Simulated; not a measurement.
# CaGeBH (built on the sites of a database entry of CaGaGeH): cost and accuracy of phonon frequencies

Wanted: the same phonon run on CaGeBH (built on the sites of a database entry of CaGaGeH) at several levels of theory.

Method: DFT PBEsol, scalar-relativistic, plane waves, PAW, in the first sound run; inputs show where later runs differ.

The structure was built from a prototype and need not be the compound's stable phase.

### 1. The starting structure

Symmetry: P3m1, No. 156, trigonal system. Conventional cell: a = 3.993 Å, b = 3.993 Å, c = 4.617 Å, α = 90.00°, β = 90.00°, γ = 120.00°. Nearest to Ca lie 3 H at 2.33 Å and 3 Ge at 3.03 Å and 3 B at 3.06 Å. Nearest to B lie 2 H at 1.68 to 2.94 Å and 3 Ge at 2.40 Å and 3 Ca at 3.06 Å. Ge has 3 B at 2.40 Å nearest. Nearest to H lie 1 B at 1.68 Å and 3 Ca at 2.33 Å. Farther neighbours are not listed.

Coordinates:

```cif
data_structure
_symmetry_space_group_name_H-M 'P3m1'
_symmetry_Int_Tables_number 156
_cell_length_a 3.9928
_cell_length_b 3.9928
_cell_length_c 4.6167
_cell_angle_alpha 90.000
_cell_angle_beta 90.000
_cell_angle_gamma 120.000
_cell_volume 63.74
loop_
_atom_site_label
_atom_site_type_symbol
_atom_site_symmetry_multiplicity
_atom_site_Wyckoff_symbol
_atom_site_fract_x
_atom_site_fract_y
_atom_site_fract_z
_atom_site_occupancy
Ca1 Ca 1 b 0.33333 0.66667 0.00000 1
B1 B 1 a 0.00000 0.00000 0.56520 1
Ge1 Ge 1 c 0.66667 0.33333 0.42430 1
H1 H 1 a 0.00000 0.00000 0.92930 1
```

### 2. Rough relaxation

A rough relaxation comes first, because large forces or stress need no tight tolerances yet.

The input, input.yaml:

```yaml
crystal:
  lattice:
    - [3.99279, 0.0, 0.0]
    - [-1.9964, 3.45786, 0.0]
    - [0.0, 0.0, 4.61669]
  atoms:
    - { symbol: Ca, position: [0.3333333333, 0.6666666667, 0.0] }
    - { symbol: B, position: [0.0, 0.0, 0.5652] }
    - { symbol: Ge, position: [0.6666666667, 0.3333333333, 0.4243] }
    - { symbol: H, position: [0.0, 0.0, 0.9293] }
kpoints:
  mp_grid: { grid: [6, 6, 4] }
hamiltonian:
  xc: pbesol
scf:
  occupations: { method: gaussian, width: 0.1 }
output:
  forces: true
  stress: true
  eigenvalues: true
relax:
  adjacent_minimum: "off"
  f_tol: 0.05
  max_steps: 80
  cell: { stress_tol: 0.5 }
```

Launch:

```bash
dft run input.yaml --threads 8 --pin off --max-ram 14336MiB --backend cpu --events-out ev --progress --plain --runs-dir out
```

Numbers of over 12 decimals in the logs are rounded to 6 here.

What it wrote:

```text
The last accepted step is kept in <dir> (removed where the run ends without a failure and the disk answers)
Engine: dft, aarch64-unknown-linux-gnu
Pseudopotentials: kind: paw
Pseudopotential: Ca, paw, valence charge 10, recommended cutoff 420 eV (normal), Ca.paw
Pseudopotential: B, paw, valence charge 3, recommended cutoff 420 eV (normal), B.paw
[...]
cell:  # Å, volume = 51.8926 Å³
    - [3.656380, 2.6435292597570917e-6, -2.903000024285267e-17]
    - [-1.828192, 3.166517, 1.4515018297933277e-17]
    - [-3.35661191215851e-17, 0, 4.482005]
  atoms:
    - { symbol: Ca, position: [0.333333, 0.666667, -0.018137] }
    - { symbol: B, position: [2.1812926461457598e-18, 0, 0.594631] }
    - { symbol: Ge, position: [0.666667, 0.333333, 0.462599] }
    - { symbol: H, position: [-3.675658403197791e-18, 0, 0.879706] }
[key lines of the parts left out:]
SCF converged after 4 iterations
Free energy (F): -6216.959393 eV
Fermi energy:    10.089683 eV
P = ⅓ Tr σ = 0.1866 GPa (1.866 kbar)
```

Elapsed: 3.8 s, on 8 threads of Arm Neoverse V2, shared host; peak memory 0.42 GiB; 22 s of CPU time.

The steps of the relaxation:

```tsv
step	energy less that of the first step (eV)	largest force component (eV/Å)	pressure (GPa)	volume (Å³)
1	0.0000	1.6364	-13.54	63.74
2	-1.0055	1.1861	-6.91	55.68
3	-0.9353	3.7434	7.84	49.60
4	-1.1681	0.7989	-2.31	52.69
5	-1.1994	0.4788	-0.04	51.76
6	-1.2101	0.0477	0.23	51.89
7*	-1.2070	0.0480	0.19	51.89
```

Relaxation steps marked * repeat the geometry before them on a plane-wave basis chosen anew for their cell, so energy and pressure can jump there. Relaxation step 3 was tried and not accepted.

The run keeps the 6 symmetry operations that it works with, so distortions that break them were not tested.

```tsv
conventional cell, symmetrised	before	after	change
a (Å)	3.993	3.656	-8.4 %
b (Å)	3.993	3.656	-8.4 %
c (Å)	4.617	4.482	-2.9 %
volume (Å³/atom)	15.94	12.97	-18.6 %
```

The atoms that moved most (Å, as changes of fractional coordinates times the final cell):

```tsv
atom	dx	dy	dz	length
H4	0.000	0.000	-0.222	0.222
Ge3	0.000	0.000	0.172	0.172
B2	0.000	0.000	0.132	0.132
Ca1	0.000	0.000	-0.081	0.081
```

Final coordinates:

```cif
data_structure
_symmetry_space_group_name_H-M 'P 1'
_symmetry_Int_Tables_number 1
_cell_length_a 3.6564
_cell_length_b 3.6564
_cell_length_c 4.4820
_cell_angle_alpha 90.000
_cell_angle_beta 90.000
_cell_angle_gamma 120.000
_cell_volume 51.89
loop_
_atom_site_label
_atom_site_type_symbol
_atom_site_fract_x
_atom_site_fract_y
_atom_site_fract_z
_atom_site_occupancy
Ca1 Ca 0.33333 0.66667 0.98186 1
B2 B 0.00000 0.00000 0.59463 1
Ge3 Ge 0.66667 0.33333 0.46260 1
H4 H 0.00000 0.00000 0.87971 1
```

A gap read on the k-mesh alone can miss the band edges.

Numbers from this step:

```yaml
pressure: 0.1866 GPa
volume_per_atom: 12.97 Å³
gap_on_the_k_mesh: 0.6195 eV
direct_gap_on_mesh: 1.726 eV
```

In this step the volume went from 15.94 to 12.97 Å³/atom.

### 3. Relaxation

Harmonic phonons are second derivatives at a point where the forces vanish, and they are wanted at zero stress, so atoms and cell are relaxed first.

The input, input.yaml:

```yaml
crystal:
  lattice:
    - [3.6563803508, 2.6435e-06, 0.0]
    - [-1.8281924648, 3.1665169479, 0.0]
    - [0.0, 0.0, 4.4820048137]
  atoms:
    - { symbol: Ca, position: [0.3333333333, 0.6666666667, -0.0181365025] }
    - { symbol: B, position: [0.0, 0.0, 0.5946313662] }
    - { symbol: Ge, position: [0.6666666667, 0.3333333333, 0.462599421] }
    - { symbol: H, position: [0.0, 0.0, 0.8797057154] }
kpoints:
  mp_grid: { grid: [9, 9, 6] }
hamiltonian:
  xc: pbesol
scf:
  occupations: { method: gaussian, width: 0.02 }
output:
  forces: true
  stress: true
  eigenvalues: true
  write_density: true
  write_potential: true
  elf: true
  volumetric_format: npy
relax:
  adjacent_minimum: "off"
  f_tol: 0.005
  max_steps: 80
  cell: { stress_tol: 0.05 }
```

What it wrote:

```text
[...]
Crystal: 4 atoms, lattice volume = 51.893 Å³
Basis set: ecut = 420 eV, 999 PW (Γ), exchange–correlation on 50×50×60 points (8 copies of the dense FFT grid, shifted against one another)
Bands: 18, of which v1, the nominal top of the filled ones, is band 14 counted from 1 (13 counted from 0)
Symmetry: 6 space group operations
[...]
k-points: 62 of 486 (time reversal used)
[...]
SCF iter   1: F=—  HF=-6216.972570 eV  |F-HF|=—  |Δ(HF+E_count)|=         —  Δρ=6.34e-3  dr2=3.18e-2  ethr=1.77e-3  ⟨swp⟩=7.1  Hψ=6438  notcnv=0
[...]
SCF iter   7: F=-6216.962743 eV  HF=-6216.962743 eV  |F-HF|=8.24e-9  |Δ(HF+E_count)|=   6.73e-8  Δρ=7.55e-6  dr2=2.21e-8  ethr=3.57e-10  ⟨swp⟩=8.4  Hψ=7313  notcnv=0
SCF 1 converged in 7 iterations: F = -6216.962743 eV  dr2 = 2.21e-8
[...]
relax step   1: F+E_penalty+E_count = -6216.96274289 eV  Δ(F+E_penalty+E_count) = +0.000e0 eV  max|allowed force component| = 6.517e-2 eV/Å  Δτ_max = 0.0000 Å  P = +0.233 GPa  Ω = 51.893 Å³  (7 SCF iters, dr2 threshold 1.00e-7 eV, accepted)
Crystal: 4 atoms, lattice volume = 52.066 Å³
[...]
SCF iter   5: F=-6216.962237 eV  HF=-6216.962237 eV  |F-HF|=1.11e-8  |Δ(HF+E_count)|=   1.45e-7  Δρ=1.29e-5  dr2=5.84e-8  ethr=1.43e-9  ⟨swp⟩=9.3  Hψ=7747  notcnv=0
SCF 2 converged in 5 iterations: F = -6216.962237 eV  dr2 = 5.84e-8
relax step   2: F+E_penalty+E_count = -6216.96223721 eV  Δ(F+E_penalty+E_count) = +5.057e-4 eV  max|allowed force component| = 1.006e-1 eV/Å  Δτ_max = 0.0120 Å  P = +0.012 GPa  Ω = 52.066 Å³  energy of the carried Pulay correction = -9.203e-5 eV  (5 SCF iters, dr2 threshold 4.00e-7 eV, rejected (line search))
Crystal: 4 atoms, lattice volume = 52.068 Å³
Basis set: ecut = 420 eV, 1011 PW (Γ), exchange–correlation on 50×50×60 points (8 copies of the dense FFT grid, shifted against one another)
[...]
SCF iter   7: F=-6216.963061 eV  HF=-6216.963061 eV  |F-HF|=1.46e-11  |Δ(HF+E_count)|=  4.47e-10  Δρ=2.72e-7  dr2=2.85e-11  ethr=1.00e-12  ⟨swp⟩=4.3  Hψ=5676  notcnv=0
SCF 3 converged in 7 iterations: F = -6216.963061 eV  dr2 = 2.85e-11
relax step   3: F+E_penalty+E_count = -6216.96306124 eV  Δ(F+E_penalty+E_count) = -3.183e-4 eV  max|allowed force component| = 1.104e-2 eV/Å  Δτ_max = 0.0037 Å  P = -0.027 GPa  Ω = 52.068 Å³  energy of the carried Pulay correction = -9.326e-5 eV  (7 SCF iters, accepted)
[...]
relax step   4: F+E_penalty+E_count = -6216.96307217 eV  Δ(F+E_penalty+E_count) = -1.093e-5 eV  max|allowed force component| = 5.070e-3 eV/Å  Δτ_max = 0.0005 Å  P = +0.003 GPa  Ω = 52.063 Å³  energy of the carried Pulay correction = -9.036e-5 eV  (4 SCF iters, dr2 threshold 7.62e-9 eV, accepted)
[...]
relax step   5: F+E_penalty+E_count = -6216.96307122 eV  Δ(F+E_penalty+E_count) = +9.491e-7 eV  max|allowed force component| = 2.157e-3 eV/Å  Δτ_max = 0.0003 Å  P = -0.000 GPa  Ω = 52.067 Å³  energy of the carried Pulay correction = -9.268e-5 eV  (4 SCF iters, dr2 threshold 1.61e-9 eV, accepted)
Basis set: ecut = 420 eV, 1011 PW (Γ), exchange–correlation on 50×50×64 points (8 copies of the dense FFT grid, shifted against one another)
[...]
SCF iter   1: F=—  HF=-6216.963088 eV  |F-HF|=—  |Δ(HF+E_count)|=         —  Δρ=2.63e-4  dr2=7.41e-7  ethr=2.01e-6  ⟨swp⟩=2.5  Hψ=8845  notcnv=0
eigensolver tolerance schedule: the retry pair's looser diagonalisation over-reported the residual by 758.97 of it (diagonalisation noise at 0.97 of the residual, at the tolerance the schedule requests for it); recorded, not acted on — ethr = c·dr2/N_el stays at c = 1.0e-1
SCF iter   2: F=—  HF=-6216.963144 eV  |F-HF|=—  |Δ(HF+E_count)|=   5.60e-5  Δρ=1.32e-4  dr2=1.89e-7  ethr=2.65e-9  ⟨swp⟩=2.1  Hψ=1629  notcnv=0
[...]
SCF iter   5: F=-6216.963160 eV  HF=-6216.963160 eV  |F-HF|=0.00e0  |Δ(HF+E_count)|=  9.09e-12  Δρ=1.35e-7  dr2=8.29e-12  ethr=1.00e-12  ⟨swp⟩=5.7  Hψ=4396  notcnv=0
SCF 6 converged in 5 iterations: F = -6216.963160 eV  dr2 = 8.29e-12
relax step   6: F+E_penalty+E_count = -6216.96316003 eV  Δ(F+E_penalty+E_count) = -8.881e-5 eV  max|allowed force component| = 2.126e-3 eV/Å  Δτ_max = 0.0000 Å  P = +0.001 GPa  Ω = 52.067 Å³  stress off target by 1.45e-2 GPa  SCF on the basis re-selected at this cell (its energy is not comparable with the rows above)  (5 SCF iters)
basis re-selected at this cell: Δ(F+E_penalty+E_count) = -8.881e-5 eV, ΔP = +0.001 GPa vs the last step (what re-selecting the basis moved, of the pressure what is left beyond the Pulay correction that the steps carried, after the strain that the cell walked since its last selection, with what the two solves' SCF thresholds leave and, on support functions, any second-order correction that the steps lacked; it is no measure of the basis error at this ecutwfc). The dense FFT grid was sized anew with the basis: this SCF ran on 25×25×32 points, the steps before it on 25×25×30, so part of this shift can come from that change (see relax.cell in the input reference). [rest of the remark cut]
SCF converged after 5 iterations
Free energy (F): -6216.963160 eV
[...]
Internal energy: -6216.963160 eV  (E = F + TS)
E sigma→0 (E₀):  -6216.963160 eV
Fermi energy:    10.084140 eV
[...]
--- Forces (eV/Å), atoms counted from 1 ---
  atom   1  Ca     0.00000000    -0.00000000    -0.00107441
  atom   2  B      0.00000000    -0.00000000     0.00212560
  atom   3  Ge    -0.00000000     0.00000000    -0.00076298
  atom   4  H     -0.00000000     0.00000000    -0.00029022
  max |Σ_I F_I| component: 2.01e-6 eV/Å
--- Stress (GPa, compression-positive) ---
        0.008643      -0.000000      -0.000000
       -0.000000       0.008643       0.000000
       -0.000000       0.000000      -0.014471
  P = ⅓ Tr σ = 0.0009 GPa (0.009 kbar)
--- Band table (eV; the first three rows and the last of 62) ---
  k-point 0: bands = [... 10 lower, 3.3107, 7.7655, 8.7393, 8.7393, 11.7293, 13.4260, 13.4260, 13.7919]
  k-point 1: bands = [... 10 lower, 2.8683, 8.2598, 8.8392, 8.8392, 11.8464, 12.8407, 12.8407, 13.6070]
  k-point 2: bands = [... 10 lower, 2.0712, 9.0728, 9.0728, 9.2053, 12.0737, 12.1519, 12.1519, 13.0412]
  k-point 61: bands = [... 10 lower, 1.3441, 4.7528, 5.5037, 7.7916, 12.3491, 13.6254, 14.0454, 14.5628]
--- Relaxed structure (5 steps of the walk, 4 accepted, 1 SCFs on fresh bases) ---
[...]
cell:  # Å, volume = 52.0671 Å³
    - [3.657058, 2.6440256675247137e-6, 1.148919832554894e-18]
    - [-1.828531, 3.167104, -9.52688961520417e-19]
    - [1.4083506477140353e-18, -5.353580913973719e-19, 4.495405]
  atoms:
    - { symbol: Ca, position: [0.333333, 0.666667, -0.017420] }
    - { symbol: B, position: [0, 0, 0.595144] }
    - { symbol: Ge, position: [0.666667, 0.333333, 0.461898] }
    - { symbol: H, position: [0, 0, 0.879177] }
```

Run time: 5.2 s. Hardware: 8 threads; peak memory 0.48 GiB.

The steps of the relaxation:

```tsv
step	energy less that of the first step (eV)	largest force component (eV/Å)	pressure (GPa)	volume (Å³)
1	0.0000	0.0652	0.23	51.89
2	0.0005	0.1006	0.01	52.07
3	-0.0003	0.0110	-0.03	52.07
4	-0.0003	0.0051	0.00	52.06
5	-0.0003	0.0022	0.00	52.07
6*	-0.0004	0.0021	0.00	52.07
```

Relaxation steps marked * repeat the geometry before them on a plane-wave basis chosen anew for their cell, so energy and pressure can jump there. Relaxation step 2 was tried and not accepted.

The run keeps the 6 symmetry operations that it works with, so distortions that break them were not tested.

```tsv
conventional cell, symmetrised	before	after	change
a (Å)	3.656	3.657	+0.0 %
b (Å)	3.656	3.657	+0.0 %
c (Å)	4.482	4.495	+0.3 %
volume (Å³/atom)	12.97	13.02	+0.3 %
```

Final coordinates:

```xyz
4
Lattice="3.6571 0.0000 0.0000 -1.8285 3.1671 0.0000 0.0000 0.0000 4.4954" Properties=species:S:1:pos:R:3 pbc="T T T"
Ca    0.0000    2.1114   -0.0783
B     0.0000    0.0000    2.6754
Ge    1.8285    1.0557    2.0764
H     0.0000    0.0000    3.9523
```

Numbers from this step:

```yaml
pressure: 9.38e-4 GPa
gap_on_the_k_mesh: 0.7045 eV
volume_per_atom: 13.02 Å³
direct_gap_on_mesh: 1.829 eV
```

ELF in the ac plane at fractional y = 0.000, with atoms of B and H within 0.2 Å of it. It is the smooth field of the valence electrons, not physical close to the nuclei.

Ten even steps from '0' (0.12 × 1e-1) to '9' (9.94 × 1e-1), each cell a mean:
```
99720011100489
99830001001599
99841000001699
98742110113579
66654322234566
12466543456641
01577544467740
02677543467751
34676533456764
45665433445665
34444444444444
22234455443322
01122333332111
00011111111100
11000000000001
54200011000024
98410012100158
```
Columns run along a (3.7 Å), rows up along c (4.5 Å). Atoms in or near the plane, at fractional coordinates: B at (0.00, 0.60), H at (0.00, 0.88).

Electrostatic potential energy in the ac plane at fractional y = 0.000, with atoms of B and H within 0.2 Å of it. With pseudopotentials it is smooth inside the atoms' cores, unlike the true potential.

Ten even steps from '_' (-41 eV) to '@' (12 eV), each cell a mean:
```
==##@@@@@@%%%%%%%%%%@@@@%%**
__==%%@@@@%%%%%%%%@@@@@@%%--
::++%%@@@@@@@@%%@@@@@@@@%%==
**##%%@@@@@@@@@@@@@@@@@@%%##
--++##@@@@@@@@@@@@@@@@%%##==
__..++%%@@@@@@@@@@@@@@##==__
____--%%@@@@@@@@@@@@@@##::__
____++%%@@@@%%%%%%@@@@##--__
--==##@@@@@@%%%%%%@@@@%%##==
%%%%@@@@@@@@%%%%%%@@@@@@@@%%
@@@@@@@@@@@@@@%%@@@@@@@@@@@@
@@@@@@@@@@@@@@@@@@@@@@@@@@@@
@@@@@@@@@@@@@@@@@@@@@@@@@@@@
@@@@@@@@@@@@@@@@@@@@@@@@@@@@
@@@@@@@@@@@@%%%%@@@@@@@@@@@@
@@@@@@@@@@%%%%%%%%%%@@@@@@@@
@@@@@@@@@@%%%%%%%%%%@@@@@@@@
```
Columns run along a (3.7 Å; values clipped at the 3rd and 97th percentile), rows up along c (4.5 Å). Atoms in or near the plane, at fractional coordinates: B at (0.00, 0.60), H at (0.00, 0.88).

Valence density in the ac plane at fractional y = 0.000, with atoms of B and H within 0.2 Å of it. It is the smooth field of the valence electrons, not physical close to the nuclei.

Ten even steps from '_' (0.1 e/Å³) to '@' (1.7 e/Å³), each cell a mean:
```
++--..________..________..--
@@++::________________..::**
@@++::..______________..--**
++==::..______________..--==
====::....__________....--==
------::..________....::----
..::--::..............::--::
::----::..............::----
::::::::..............::::::
............................
____________......__________
____________________________
____________________________
____________________________
____________________________
____________________________
....________....__________..
```
Columns run along a (3.7 Å), rows up along c (4.5 Å). Atoms in or near the plane, at fractional coordinates: B at (0.00, 0.60), H at (0.00, 0.88).

In this step the volume went from 12.97 to 13.02 Å³/atom.

### 4. Relaxing to small forces for the phonons

Phonons need a cell at rest on their own settings, so the relaxation is repeated with tight tolerances on forces and stress, using the mesh and the filling of the phonon run that follows.

The input, input.yaml:

```yaml
crystal:
  lattice:
    - [3.6570580358, 2.644e-06, 0.0]
    - [-1.8285313077, 3.1671038401, 0.0]
    - [0.0, 0.0, 4.4954048533]
  atoms:
    - { symbol: Ca, position: [0.3333333333, 0.6666666667, -0.0174200087] }
    - { symbol: B, position: [0.0, 0.0, 0.5951440564] }
    - { symbol: Ge, position: [0.6666666667, 0.3333333333, 0.4618984769] }
    - { symbol: H, position: [0.0, 0.0, 0.8791774755] }
kpoints:
  mp_grid: { grid: [9, 9, 8] }
hamiltonian:
  xc: pbesol
scf:
  occupations: { method: fixed }
output:
  forces: true
  stress: true
  eigenvalues: true
relax:
  adjacent_minimum: "off"
  f_tol: 0.001
  max_steps: 60
  cell: { stress_tol: 0.01 }
```

What it wrote:

```text
[...]
Crystal: 4 atoms, lattice volume = 52.067 Å³
Basis set: ecut = 420 eV, 1011 PW (Γ), exchange–correlation on 50×50×64 points (8 copies of the dense FFT grid, shifted against one another)
Bands: 18, of which v1, the nominal top of the filled ones, is band 14 counted from 1 (13 counted from 0)
Symmetry: 6 space group operations
[...]
k-points: 81 of 648 (time reversal used)
[...]
--- Relaxed structure (2 steps of the walk, 2 accepted, 1 SCFs on fresh bases) ---
[...]
cell:  # Å, volume = 52.0661 Å³
    - [3.657050, 2.644010905931316e-6, 0]
    - [-1.828527, 3.167097, 0]
    - [0, 0, 4.495340]
  atoms:
    - { symbol: Ca, position: [0.333333, 0.666667, -0.017501] }
    - { symbol: B, position: [0, 0, 0.595190] }
    - { symbol: Ge, position: [0.666667, 0.333333, 0.461887] }
    - { symbol: H, position: [0, 0, 0.879223] }
[key lines of the parts left out:]
SCF converged after 4 iterations
Free energy (F): -6216.963198 eV
Fermi energy:    9.731676 eV
P = ⅓ Tr σ = 0.0036 GPa (0.036 kbar)
```

Run time: 3.1 s. Hardware: 8 threads; peak memory 0.49 GiB; 21 s of CPU time.

Little changed from the start: no atom moved by 0.005 Å and no cell edge by 0.1 %.

Numbers from this step:

* pressure: 0.003627 GPa
* gap on the k-mesh: 0.7061 eV
* direct gap on mesh: 1.831 eV

The largest force component left is 0.77 meV/Å and the pressure is 0.004 GPa, within the tolerances set. The cell now holds 13.02 Å³/atom.

(Continued in part 2 of 4.)

[Logs are printed without paths, hosts, clocks, repeated set-up lines and the standing remarks that a program may print on its own settings, such as how far it seeks lower states.]

[Hosts, paths, dates, database ids (printed as entryN), source tags and the programs' standing remarks are cut or masked in the printed files.]
